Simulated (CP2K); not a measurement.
Two runs for the C K edge of vinylcyclopropane. Run A: CP2K XAS_TDP, all-electron GAPW, PBEh(45%), aug-cc-pVDZ, TDA, no relativity. Run B differs in one setting.

First lines with a strength over 0.0015. A:

```
                      atom  energy (eV)  states  strength, one atom
  C1 (bonded to C and 2 H)       281.02       1              0.0491
                                 283.90       1              0.0053
                                 284.30       1              0.0131
                                 284.87       1              0.0024
                                 284.94       1              0.0025
  C2 (bonded to 2 C and H)       281.21       1              0.0546
                                 284.26       1              0.0115
                                 286.50       1              0.0032
                                 286.91       1              0.0024
                                 286.93       1              0.0062
  C3 (bonded to 3 C and H)       283.87       1              0.0033
                                 284.29       1              0.0109
                                 285.11       1              0.0015
                                 285.24       1              0.0025
                                 285.39       1              0.0024
C4 (bonded to 2 C and 2 H)       283.90       1              0.0202
                                 284.11       1              0.0128
                                 284.49       1              0.0124
                                 285.12       1              0.0032
                                 285.73       1              0.0039
```

B:

```
                      atom  energy (eV)  states  strength, one atom
  C1 (bonded to C and 2 H)       268.32       1              0.0214
                                 268.64       1              0.0023
                                 269.13       1              0.0016
                                 270.44       1              0.0016
                                 270.78       1              0.0028
  C2 (bonded to 2 C and H)       268.72       1              0.0252
                                 269.04       1              0.0040
                                 269.50       1              0.0017
                                 269.63       1              0.0016
                                 271.81       1              0.0016
  C3 (bonded to 3 C and H)       271.29       1              0.0030
                                 271.88       1              0.0079
                                 271.95       1              0.0021
                                 273.06       1              0.0021
                                 273.17       1              0.0024
C4 (bonded to 2 C and 2 H)       268.63       1              0.0039
                                 271.59       1              0.0018
                                 271.66       1              0.0079
                                 272.20       1              0.0021
                                 272.43       1              0.0019
```

Q: Which was it: scalar relativity switched on, GW2X switched on, the basis, the functional?

The functional (functional from PBEh(45%) to PBE; the lines alone don't name the new value). A functional moves all lines by electronvolts and changes their spacings and strengths. Against PBEh(45%) in aug-cc-pVDZ, the leading lines move by -12.70 eV (C1, to 268.32), -12.49 eV (C2, to 268.72) and -15.27 eV (C4, to 268.63); the strength of C1's goes from 0.0491 to 0.0214. For C3 the rule picks another line of the list in the two runs, so no shift is given. The next line of C1 over the strength cut lies 0.32 eV higher, against 2.88.

Wall times of the underlying runs (CP2K, core-level spectrum, C5H8, 13 atoms, basis aug-cc-pVDZ), all on 2 threads of Arm Neoverse V2, shared host:

| level | wall time |
| --- | --- |
| PBEh(45%), all-electron | 77 s |
| PBE, all-electron | 54 s |

[Banner, clock and machine lines of the logs are left out without a mark of their own.]

[Logs are printed without paths, hosts, clocks, repeated set-up lines and the standing remarks that a program may print on its own settings, such as how far it seeks lower states.]

[Hosts, paths, dates, database ids (printed as entryN), source tags and the programs' standing remarks are cut or masked in the printed files.]
